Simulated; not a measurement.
**Li on Mo(100): change of the work function**

How does Li on the hollow site change the work function of Mo(100) as the layer fills?

Program: an electronic-structure code. Level of theory: plane-wave DFT, PBE, built-in PAW. Results are calculated unless marked as measured.

### 1. Set-up

The cell holds 4 atoms: 4 Mo. Its edges and angles: a = 3.150 Å, b = 3.150 Å, c = 22.725 Å, α = 90.0°, β = 90.0°, γ = 90.0°. Vacuum lies along c.

### 2. The clean slab

The bare slab comes first, as the zero from which every change is counted. The two lowest layers are held at bulk places and the upper ones relax. The dipole correction removes the false field that a one-sided slab makes across the periodic vacuum, so each face gets a flat vacuum level of its own.

input.yaml reads:

```yaml
crystal:
  lattice:
    - [3.15, 0.0, 0.0]
    - [0.0, 3.15, 0.0]
    - [0.0, 0.0, 22.725]
  atoms:
    - { symbol: Mo, position: [0.5, 0.5, 0.396039604] }
    - { symbol: Mo, position: [0.0, 0.0, 0.4653465347] }
    - { symbol: Mo, position: [0.5, 0.5, 0.5346534653] }
    - { symbol: Mo, position: [0.0, 0.0, 0.603960396] }
kpoints:
  mp_grid: { grid: [12, 12, 1] }
hamiltonian:
  xc: pbe
scf:
  occupations: { method: fermi_dirac, width: 0.1 }
  convergence: { dr2_threshold: 1.0e-08 }
efield:
  axis: 3
  dipole_correction: true
  ramp_position: 0.97
  ramp_width: 0.06
relax:
  f_tol: 0.02
  max_steps: 60
  constraints: [{ sites: [0, 1] }]
output:
  write_potential: true
  write_density: true
  volumetric_format: npy
```

Launch:

```console
$ dft run input.yaml --threads 4 --pin off --max-ram 16384MiB --backend cpu --events-out ev --progress --plain --runs-dir out
```

Numbers of over 12 decimals in the logs are rounded to 6 here.

The log of the run:

```text
Engine: dft, aarch64-unknown-linux-gnu
Pseudopotentials: kind: paw
Pseudopotential: Mo, paw, valence charge 14, recommended cutoff 420 eV (normal), Mo.paw
Functional definition: PBE
  parameter kappa = 0.804
  parameter beta = 0.066725
  exchange = pbe_x(kappa = kappa, mu = beta*pi^2/3)
  correlation = pbe_c(beta = beta)
Crystal: 4 atoms, lattice volume = 225.489 Å³
Basis set: ecut = 420 eV, 4451 PW (Γ), exchange–correlation on 48×48×320 points (8 copies of the dense FFT grid, shifted against one another)
Bands: 34, of which v1, the nominal top of the filled ones, is band 28 counted from 1 (27 counted from 0)
Symmetry: 8 space group operations
k-points: 28 of 144
Non-local potential: Mo, projectors of the file, l = 0: 3, l = 1: 2, l = 2: 2, l = 3: 1
PAW form: soft (Blöchl's): semilocal exchange-correlation on the pseudo side does not see the compensation charge
PAW one-centre angular grid: Mo, 590 points (default); XC on 64 Gauss nodes
Initial density: superposition of atomic densities (neutral atoms: chi_scale 0, normalization atom), corrected by the library's trained network
Initial wavefunctions: pseudopotential atomic-orbital guess
Functional: x = pbe(κ = 0.804, μ = 0.219515), c = pbe(β = 0.066725)
SCF iter   1: F=—  HF=-19819.857183 eV  |F-HF|=—  |Δ(HF+E_count)|=         —  Δρ=6.46e-3  dr2=1.68e-1  ethr=1.77e-3  p=0.000 e·Å  D=5.31e-14 V/Å  ΔV_dip=-0.00 eV  dr2_dipole=4.23e-8  V_vac-E_F(+/−)=4.13/4.13 eV  ⟨swp⟩=7.9  Hψ=4534  notcnv=0
efield: sawtooth ramp at fractional position 0.9700 (set: `efield.ramp_position`, or a place that a band, a saddle search or an elastic batch's reference lends), width 0.0600; the density the first Hamiltonian is built on has a dipole p = 0.000 e·Å; the dipole correction subtracts the counter field D = 5.31e-14 V/Å, which shifts the + side's vacuum level by -0.00 eV against the − side's; the planar-averaged density in the ramp window peaks in size at 6.3e-6 e/Å³
preconditioner: auto → LDOS  [metal: Δε(μ)=0.004 eV  Ē_g=3.404 eV  σ=0.100 eV  W_gap=0.01  n_scr=42 (ndim 8)  ℏωp=12.1 eV  f_vac=0.620  D(μ)=5.04/eV (n_scr^D=18)  β→1.0]
SCF iter   2: F=—  HF=-19819.835507 eV  |F-HF|=—  |Δ(HF+E_count)|=   2.17e-2  Δρ=3.81e-3  dr2=6.65e-2  ethr=2.99e-4  p=-0.000 e·Å  D=-4.00e-6 V/Å  ΔV_dip=0.00 eV  dr2_dipole=5.03e-8  V_vac-E_F(+/−)=3.88/3.88 eV  ⟨swp⟩=2.1  Hψ=1706  notcnv=0
SCF iter   3: F=—  HF=-19819.832402 eV  |F-HF|=—  |Δ(HF+E_count)|=   3.10e-3  Δρ=9.68e-4  dr2=4.70e-3  ethr=1.19e-4  p=0.000 e·Å  D=4.44e-7 V/Å  ΔV_dip=-0.00 eV  dr2_dipole=8.26e-9  V_vac-E_F(+/−)=3.92/3.92 eV  ⟨swp⟩=2.0  Hψ=1362  notcnv=0
SCF iter   4: F=—  HF=-19819.832390 eV  |F-HF|=—  |Δ(HF+E_count)|=   1.28e-5  Δρ=2.83e-4  dr2=4.47e-4  ethr=8.39e-6  p=0.000 e·Å  D=1.14e-6 V/Å  ΔV_dip=-0.00 eV  dr2_dipole=1.89e-12  V_vac-E_F(+/−)=3.88/3.88 eV  ⟨swp⟩=2.2  Hψ=1282  notcnv=0
SCF iter   5: F=—  HF=-19819.832356 eV  |F-HF|=—  |Δ(HF+E_count)|=   3.39e-5  Δρ=7.75e-5  dr2=1.80e-5  ethr=7.98e-7  p=0.000 e·Å  D=1.07e-6 V/Å  ΔV_dip=-0.00 eV  dr2_dipole=2.30e-11  V_vac-E_F(+/−)=3.87/3.87 eV  ⟨swp⟩=2.6  Hψ=1580  notcnv=0
SCF iter   6: F=—  HF=-19819.832363 eV  |F-HF|=—  |Δ(HF+E_count)|=   7.48e-6  Δρ=2.58e-5  dr2=3.87e-6  ethr=3.22e-8  p=0.000 e·Å  D=6.49e-7 V/Å  ΔV_dip=-0.00 eV  dr2_dipole=3.10e-11  V_vac-E_F(+/−)=3.87/3.87 eV  ⟨swp⟩=2.8  Hψ=1817  notcnv=0
SCF iter   7: F=—  HF=-19819.832426 eV  |F-HF|=—  |Δ(HF+E_count)|=   6.27e-5  Δρ=7.78e-6  dr2=1.65e-7  ethr=6.91e-9  p=0.000 e·Å  D=3.86e-7 V/Å  ΔV_dip=-0.00 eV  dr2_dipole=2.72e-12  V_vac-E_F(+/−)=3.87/3.87 eV  ⟨swp⟩=2.1  Hψ=1328  notcnv=0
SCF iter   8: F=—  HF=-19819.832426 eV  |F-HF|=—  |Δ(HF+E_count)|=   2.54e-7  Δρ=2.79e-6  dr2=1.63e-8  ethr=2.94e-10  p=0.000 e·Å  D=2.09e-7 V/Å  ΔV_dip=-0.00 eV  dr2_dipole=4.63e-13  V_vac-E_F(+/−)=3.87/3.87 eV  ⟨swp⟩=2.8  Hψ=1941  notcnv=0
SCF iter   9: F=-19819.832426 eV  HF=-19819.832426 eV  |F-HF|=1.78e-9  |Δ(HF+E_count)|=   7.14e-8  Δρ=7.77e-7  dr2=2.00e-9  ethr=1.79e-11  p=0.000 e·Å  D=7.87e-8 V/Å  ΔV_dip=-0.00 eV  dr2_dipole=1.30e-14  V_vac-E_F(+/−)=3.87/3.87 eV  ⟨swp⟩=10.3  Hψ=6762  notcnv=0
SCF 1 converged in 9 iterations: F = -19819.832426 eV  dr2 = 2.00e-9
  greatest PAW one-centre occupation: 0.998 electrons in one spin orbital (limit 2), on the Mo atom at site 3 (counted from 0), in its partial waves of l = 0
relax step   1: F+E_penalty+E_count = -19819.83242618 eV  Δ(F+E_penalty+E_count) = +0.000e0 eV  max|allowed force component| = 1.563e0 eV/Å  Δτ_max = 0.0000 Å  (9 SCF iters, accepted)
Initial density: handed on by an earlier stage of this run
Initial wavefunctions: those handed on with the density
iter 1 solved again at ethr=1.37e-3 eV; its pass at ethr=3.10e-3 eV (dr2=7.67e-1 eV) is discarded
SCF iter   1: F=—  HF=-19819.972387 eV  |F-HF|=—  |Δ(HF+E_count)|=         —  Δρ=1.17e-2  dr2=8.97e-1  ethr=1.37e-3  p=0.000 e·Å  D=2.00e-6 V/Å  ΔV_dip=-0.00 eV  dr2_dipole=1.48e-1  V_vac-E_F(+/−)=3.95/3.95 eV  ⟨swp⟩=1.7  Hψ=3994  notcnv=0
efield: sawtooth ramp at fractional position 0.9700 (set: `efield.ramp_position`, or a place that a band, a saddle search or an elastic batch's reference lends), width 0.0600; the density the first Hamiltonian is built on has a dipole p = 0.000 e·Å; the dipole correction subtracts the counter field D = 2.00e-6 V/Å, which shifts the + side's vacuum level by -0.00 eV against the − side's; the planar-averaged density in the ramp window peaks in size at 3.6e-6 e/Å³
preconditioner: auto → LDOS  [metal: Δε(μ)=0.032 eV  Ē_g=3.589 eV  σ=0.100 eV  W_gap=0.08  n_scr=42 (ndim 8)  ℏωp=12.1 eV  f_vac=0.627  D(μ)=4.75/eV (n_scr^D=14)  β→1.0]
SCF iter   2: F=—  HF=-19819.959709 eV  |F-HF|=—  |Δ(HF+E_count)|=   1.27e-2  Δρ=6.99e-3  dr2=2.69e-1  ethr=1.37e-3  p=0.002 e·Å  D=1.33e-3 V/Å  ΔV_dip=-0.03 eV  dr2_dipole=5.55e-5  V_vac-E_F(+/−)=3.83/3.86 eV  ⟨swp⟩=2.6  Hψ=1633  notcnv=0
SCF iter   3: F=—  HF=-19819.938875 eV  |F-HF|=—  |Δ(HF+E_count)|=   2.08e-2  Δρ=3.48e-3  dr2=6.96e-2  ethr=4.81e-4  p=-0.001 e·Å  D=-5.15e-4 V/Å  ΔV_dip=0.01 eV  dr2_dipole=7.95e-4  V_vac-E_F(+/−)=3.89/3.88 eV  ⟨swp⟩=2.3  Hψ=1716  notcnv=0
SCF iter   4: F=—  HF=-19819.932358 eV  |F-HF|=—  |Δ(HF+E_count)|=   6.52e-3  Δρ=5.12e-4  dr2=1.23e-3  ethr=1.24e-4  p=-0.001 e·Å  D=-4.45e-4 V/Å  ΔV_dip=0.01 eV  dr2_dipole=5.08e-6  V_vac-E_F(+/−)=3.88/3.87 eV  ⟨swp⟩=2.0  Hψ=1281  notcnv=0
SCF iter   5: F=—  HF=-19819.932189 eV  |F-HF|=—  |Δ(HF+E_count)|=   1.69e-4  Δρ=2.46e-4  dr2=3.81e-4  ethr=2.19e-6  p=-0.000 e·Å  D=-3.42e-4 V/Å  ΔV_dip=0.01 eV  dr2_dipole=1.77e-5  V_vac-E_F(+/−)=3.88/3.87 eV  ⟨swp⟩=2.1  Hψ=1355  notcnv=0
[...]
SCF iter   4: F=—  HF=-19819.995783 eV  |F-HF|=—  |Δ(HF+E_count)|=   8.35e-4  Δρ=1.70e-4  dr2=7.94e-5  ethr=1.71e-5  p=0.002 e·Å  D=1.50e-3 V/Å  ΔV_dip=-0.03 eV  dr2_dipole=3.57e-8  V_vac-E_F(+/−)=3.83/3.87 eV  ⟨swp⟩=2.1  Hψ=1234  notcnv=0
SCF iter   5: F=—  HF=-19819.995790 eV  |F-HF|=—  |Δ(HF+E_count)|=   7.81e-6  Δρ=6.33e-5  dr2=2.25e-5  ethr=1.42e-7  p=0.002 e·Å  D=1.35e-3 V/Å  ΔV_dip=-0.03 eV  dr2_dipole=2.56e-6  V_vac-E_F(+/−)=3.83/3.86 eV  ⟨swp⟩=2.6  Hψ=1573  notcnv=0
SCF iter   6: F=—  HF=-19819.995792 eV  |F-HF|=—  |Δ(HF+E_count)|=   1.58e-6  Δρ=2.10e-5  dr2=1.94e-6  ethr=4.01e-8  p=0.002 e·Å  D=1.32e-3 V/Å  ΔV_dip=-0.03 eV  dr2_dipole=1.27e-7  V_vac-E_F(+/−)=3.83/3.86 eV  ⟨swp⟩=2.1  Hψ=1228  notcnv=0
SCF iter   7: F=—  HF=-19819.995852 eV  |F-HF|=—  |Δ(HF+E_count)|=   6.03e-5  Δρ=5.32e-6  dr2=1.22e-7  ethr=3.46e-9  p=0.002 e·Å  D=1.32e-3 V/Å  ΔV_dip=-0.03 eV  dr2_dipole=4.36e-9  V_vac-E_F(+/−)=3.83/3.86 eV  ⟨swp⟩=2.4  Hψ=1589  notcnv=0
SCF iter   8: F=—  HF=-19819.995852 eV  |F-HF|=—  |Δ(HF+E_count)|=   1.00e-7  Δρ=1.60e-6  dr2=1.75e-8  ethr=2.18e-10  p=0.002 e·Å  D=1.31e-3 V/Å  ΔV_dip=-0.03 eV  dr2_dipole=3.63e-9  V_vac-E_F(+/−)=3.83/3.86 eV  ⟨swp⟩=2.8  Hψ=1764  notcnv=0
SCF iter   9: F=-19819.995852 eV  HF=-19819.995852 eV  |F-HF|=9.71e-10  |Δ(HF+E_count)|=   8.04e-9  Δρ=5.20e-7  dr2=1.68e-9  ethr=1.79e-11  p=0.002 e·Å  D=1.32e-3 V/Å  ΔV_dip=-0.03 eV  dr2_dipole=8.97e-13  V_vac-E_F(+/−)=3.83/3.86 eV  ⟨swp⟩=9.5  Hψ=6427  notcnv=0
SCF 3 converged in 9 iterations: F = -19819.995852 eV  dr2 = 1.68e-9
relax step   3: F+E_penalty+E_count = -19819.99585247 eV  Δ(F+E_penalty+E_count) = -6.360e-2 eV  max|allowed force component| = 3.074e-2 eV/Å  Δτ_max = 0.0603 Å  (9 SCF iters, accepted)
SCF iter   1: F=—  HF=-19819.996165 eV  |F-HF|=—  |Δ(HF+E_count)|=         —  Δρ=8.57e-4  dr2=8.98e-3  ethr=9.06e-5  p=0.002 e·Å  D=1.32e-3 V/Å  ΔV_dip=-0.03 eV  dr2_dipole=1.81e-3  V_vac-E_F(+/−)=3.83/3.86 eV  ⟨swp⟩=1.9  Hψ=1536  notcnv=0
efield: sawtooth ramp at fractional position 0.9700 (set: `efield.ramp_position`, or a place that a band, a saddle search or an elastic batch's reference lends), width 0.0600; the density the first Hamiltonian is built on has a dipole p = 0.002 e·Å; the dipole correction subtracts the counter field D = 1.32e-3 V/Å, which shifts the + side's vacuum level by -0.03 eV against the − side's; the planar-averaged density in the ramp window peaks in size at 1.1e-6 e/Å³
preconditioner: auto → LDOS  [metal: Δε(μ)=0.033 eV  Ē_g=3.506 eV  σ=0.100 eV  W_gap=0.08  n_scr=42 (ndim 8)  ℏωp=12.1 eV  f_vac=0.625  D(μ)=4.83/eV (n_scr^D=14)  β→1.0]
SCF iter   2: F=—  HF=-19819.996021 eV  |F-HF|=—  |Δ(HF+E_count)|=   1.44e-4  Δρ=5.39e-4  dr2=2.47e-3  ethr=1.60e-5  p=0.001 e·Å  D=1.04e-3 V/Å  ΔV_dip=-0.02 eV  dr2_dipole=2.34e-5  V_vac-E_F(+/−)=3.84/3.86 eV  ⟨swp⟩=1.2  Hψ=1182  notcnv=0
SCF iter   3: F=—  HF=-19819.995899 eV  |F-HF|=—  |Δ(HF+E_count)|=   1.22e-4  Δρ=2.39e-4  dr2=4.91e-4  ethr=4.40e-6  p=0.002 e·Å  D=1.20e-3 V/Å  ΔV_dip=-0.03 eV  dr2_dipole=2.95e-5  V_vac-E_F(+/−)=3.83/3.86 eV  ⟨swp⟩=2.0  Hψ=1265  notcnv=0
SCF iter   4: F=—  HF=-19819.995857 eV  |F-HF|=—  |Δ(HF+E_count)|=   4.24e-5  Δρ=3.09e-5  dr2=3.13e-6  ethr=8.78e-7  p=0.002 e·Å  D=1.22e-3 V/Å  ΔV_dip=-0.03 eV  dr2_dipole=6.45e-9  V_vac-E_F(+/−)=3.83/3.86 eV  ⟨swp⟩=2.3  Hψ=1244  notcnv=0
SCF iter   5: F=—  HF=-19819.995925 eV  |F-HF|=—  |Δ(HF+E_count)|=   6.88e-5  Δρ=1.41e-5  dr2=1.17e-6  ethr=5.58e-9  p=0.002 e·Å  D=1.24e-3 V/Å  ΔV_dip=-0.03 eV  dr2_dipole=4.04e-8  V_vac-E_F(+/−)=3.83/3.86 eV  ⟨swp⟩=3.4  Hψ=1792  notcnv=0
SCF iter   6: F=—  HF=-19819.995926 eV  |F-HF|=—  |Δ(HF+E_count)|=   2.80e-7  Δρ=5.13e-6  dr2=1.86e-7  ethr=2.09e-9  p=0.002 e·Å  D=1.28e-3 V/Å  ΔV_dip=-0.03 eV  dr2_dipole=5.71e-10  V_vac-E_F(+/−)=3.83/3.86 eV  ⟨swp⟩=2.1  Hψ=1172  notcnv=0
SCF iter   7: F=—  HF=-19819.995926 eV  |F-HF|=—  |Δ(HF+E_count)|=   5.30e-8  Δρ=1.57e-6  dr2=1.27e-8  ethr=3.32e-10  p=0.002 e·Å  D=1.30e-3 V/Å  ΔV_dip=-0.03 eV  dr2_dipole=2.23e-9  V_vac-E_F(+/−)=3.83/3.86 eV  ⟨swp⟩=2.1  Hψ=1377  notcnv=0
SCF iter   8: F=-19819.995926 eV  HF=-19819.995926 eV  |F-HF|=1.34e-9  |Δ(HF+E_count)|=   1.53e-8  Δρ=7.40e-7  dr2=3.55e-9  ethr=1.79e-11  p=0.002 e·Å  D=1.31e-3 V/Å  ΔV_dip=-0.03 eV  dr2_dipole=4.23e-10  V_vac-E_F(+/−)=3.83/3.86 eV  ⟨swp⟩=9.5  Hψ=6468  notcnv=0
SCF 4 converged in 8 iterations: F = -19819.995926 eV  dr2 = 3.55e-9
relax step   4: F+E_penalty+E_count = -19819.99592565 eV  Δ(F+E_penalty+E_count) = -7.318e-5 eV  max|allowed force component| = 1.546e-2 eV/Å  Δτ_max = 0.0082 Å  (8 SCF iters, accepted)
NSCF: frozen V_eff on 28 k-points
the band table was solved once a step of the walk had ended and its energy, with any forces and stress, was formed, with the checks that follow a solve (4367 applications of the Hamiltonian). They found nothing against the state; the energy, forces and stress were not computed again (output.eigenvalues in the input reference)
WARN: The output density's exchange-correlation potential varies sharply where the density is thin. Do not read a vacuum level from v_tot or v_xc, or from such a field of the output density. On a cell that repeats whose density bears no net charge and no dipole along the vacuum's axis use v_es (v_loc + v_h of the components); under efield.dipole_correction with no amplitude use v_es + v_field, which holds any externa [...]
SCF converged after 8 iterations
Free energy (F): -19819.995926 eV
Harris-Foulkes:  -19819.995926 eV  (|F-HF|=1.34e-9)
Internal energy: -19819.831584 eV  (E = F + TS)
E sigma→0 (E₀):  -19819.913755 eV
Entropy (-TS):   -0.164342 eV (-41.086 meV/atom)
Fermi energy:    3.091665 eV
Dipole field:    D = 0.001336 V/Å  (p = 0.001665 e·Å, saw-weighted, corrected)
Work function:   Φ+ = 3.8304 eV   Φ− = 3.8607 eV
Levels:          The Fermi level and band energies are counted from a zero that moves with the ramp; work functions are not
--- Per-component energies (eV) ---
  E_band       = -1200.370314
  E_kinetic    = 1757.431237
  E_local      = -61048.384503  (includes V_loc(G=0)·N_el)
  E_nonlocal   = 576.034451
  E_hartree    = 29500.156884
  E_xc         = -728.348904
  E_vxc        = -908.366798  (∫ρ·V_xc dr)
  E_paw        = -12806.173053  (= ΣΔE_a)
  E_vpaw       = -577.392229  (= ΣTr[D̂ρ^β])
  E_aug_tail   = 0.000173  (compensation charges beyond the density's cutoff)
  E_efield     = 0.000001  (sawtooth field / dipole correction)
  E_vefield    = 0.001109  (∫n·V_field dr)
  E_ewald      = 22929.452132
  E_smearing   = -0.164342  (= −TS)
  E_closure    = -0.000000  (closes the sum)
  Σ components = -19819.995926   (vs F -19819.995926, Δ=0.00e0)
--- Forces (eV/Å), atoms counted from 1 ---
  atom   1  Mo     0.00000000     0.00000000     1.65152032
  atom   2  Mo    -0.00000000    -0.00000000    -1.62582730
  atom   3  Mo    -0.00000000     0.00000000    -0.01546452
  atom   4  Mo    -0.00000000    -0.00000000    -0.01025982
  max |Σ_I F_I| component: 3.13e-5 eV/Å
--- Band table (eV; the first three rows and the last of 28) ---
  k-point 0: bands = [... 24 lower, 2.2590, 2.3854, 2.7744, 2.7744, 2.9609, 3.1738, 3.5683, 4.0581, ... 2 higher]
  k-point 1: bands = [... 24 lower, 2.1366, 2.5640, 2.6745, 2.8675, 3.0661, 3.2840, 3.3118, 4.2016, ... 2 higher]
  k-point 2: bands = [... 24 lower, 1.7856, 2.4339, 2.6427, 2.8755, 3.0846, 3.3152, 3.7837, 4.2707, ... 2 higher]
  k-point 27: bands = [... 24 lower, 2.0985, 2.0985, 4.6522, 4.7294, 4.7294, 4.7682, 5.2975, 5.5297, ... 2 higher]
--- Relaxed structure (4 steps of the walk, 4 accepted, 0 SCFs on fresh bases) ---
  F+E_penalty+E_count = -19819.99592565 eV   max|allowed force component| = 1.546e-2 eV/Å
  atoms:
    - { symbol: Mo, position: [0.500000, 0.500000, 0.396039604] }
    - { symbol: Mo, position: [0.0, 0.0, 0.4653465347] }
    - { symbol: Mo, position: [0.500000, 0.500000, 0.537601] }
    - { symbol: Mo, position: [-7.781659398498363e-18, 0, 0.598409] }
```

It took 20 s on 4 threads of Arm Neoverse V1, shared host; peak memory 0.56 GiB.

Relaxation path:

```csv
step,energy less that of the first step (eV),largest force component (eV/Å)
1,0.0000,1.5631
2,-0.0998,1.2124
3,-0.1634,0.0307
4,-0.1635,0.0155
```

The run keeps the 8 symmetry operations that it works with, so distortions that break them were not tested.

The atoms that moved most (Å):

```csv
atom,dx,dy,dz,length
Mo4,0.000,0.000,-0.126,0.126
Mo3,0.000,0.000,0.067,0.067
```

Final coordinates:

```xyz
4
Lattice="3.1500 0.0000 0.0000 0.0000 3.1500 0.0000 0.0000 0.0000 22.7250" Properties=species:S:1:pos:R:3
Mo    1.5750    1.5750    9.0000
Mo    0.0000    0.0000   10.5750
Mo    1.5750    1.5750   12.2170
Mo    0.0000    0.0000   13.5988
```

Numbers from this step:

| Quantity | Value |
| --- | --- |
| energy at zero smearing | -19819.9138 eV |
| work function, upper face | 3.830 eV |
| work function, lower face | 3.861 eV |
| dipole along the normal | 0.001665 e·Å |
| step between the vacuum levels | -0.03036 eV |

Running mean over 1.575 Å of the planar mean; the ramp of the sawtooth is left out. Electron's electrostatic potential energy less the Fermi level against z:

z (Å), electron's electrostatic potential energy less the Fermi level (eV) and a bar from the least value:
```
        3        3.9 ##############################
        4        3.9 ##############################
        5        3.9 ##############################
        6        3.8 ##############################
        7        3.1 #############################
        8       -2.5 ####################
        9      -11.4 #####
       10      -12.3 ####
       11      -12.1 ####
       12      -12.7 ###
       13      -14.4 
       14       -9.2 #########
       15        1.1 #########################
       16        3.5 #############################
       17        3.8 ##############################
       18        3.8 ##############################
       19        3.8 ##############################
```

The relaxation took 4 steps and lowered the energy by 0.16 eV; the largest force on the free atoms ends at 0.015 eV/Å.

The work function of the upper face is 3.83 eV.

(Continued in part 2 of 4.)

[Logs are printed without paths, hosts, clocks, repeated set-up lines and the standing remarks that a program may print on its own settings, such as how far it seeks lower states.]

[Hosts, paths, dates, database ids (printed as entryN), source tags and the programs' standing remarks are cut or masked in the printed files.]

[Maps of the electrostatic potential energy from the program leave out the sawtooth potential of an applied field or a dipole correction, so their vacuum need not be flat; planar profiles and work functions include it.]
